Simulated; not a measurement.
Computed results, one entry a study.

## Structural relaxation of random alloy of the wurtzite AlN-BN line, x = 0.2778 (72 atoms)

The cell holds 72 atoms: 10 B, 36 N and 26 Al. Its edges and angles: a = 9.009 Å, b = 9.049 Å, c = 9.535 Å, α = 89.5°, β = 90.5°, γ = 119.6°. It derives from AlN (wurtzite AlN-BN) and BN, repeated 3×3×2. wurtzite AlN-BN: 72 atoms, 10 of 36 Al sites given to B at random, cell and internal coordinates interpolated linearly between the end members (Vegard's rule), displaced by a Gaussian of 0.02 Å. Lattice constants are starting values near those of PBE; then relaxed.

```
method                                           : Kohn-Sham DFT, PBE, PAW (set soft_2), plane waves (and 3 further levels or steps)
program                                          : unnamed code
settings of one run                              : cutoff 420 eV, 2×2×2 k-mesh, Fermi-Dirac occupations, smearing width 0.025 eV, threads 4, repeats 1×1×1, PAW set soft 2
cost                                             : 8 runs, 14 min in all on 4 threads of Arm Neoverse V1, shared host (the runs of this entry)
notes                                            : The highest filled and lowest empty levels differ by 3.42 eV (on the run’s k-points); a semilocal functional tends to put such gaps too low. The host structure and its lattice constant were typed by rule, without a check against the phase diagram.
energy change in the relaxation                  : -214.3 meV/atom
r.m.s. displacement                              : 0.212 Å
largest displacement                             : 0.581 Å
free energy per atom                             : -408.8650 eV/atom
density                                          : 3.228 g/cm³
pressure                                         : 0.002392 GPa
r.m.s. force component                           : 0.00273 eV/Å
spacing of highest filled and lowest empty level : 3.421 eV
wall time of the 8 DFT runs                      : 14 min
```

Relaxation lowers the energy by 214 meV/atom and moves atoms by 0.21 Å r.m.s.; the r.m.s. force component goes from 1.6 to 0.0027 eV/Å. Displacements are taken in the final cell, so they leave out its strain. By the final cutoffs 3 of 143 bonded pairs parted and 1 joined. The cell grew by 2.3 % in volume.

[Logs are printed without paths, hosts, clocks, repeated set-up lines and the standing remarks that a program may print on its own settings, such as how far it seeks lower states.]

[Hosts, paths, dates, database ids (printed as entryN), source tags and the programs' standing remarks are cut or masked in the printed files.]
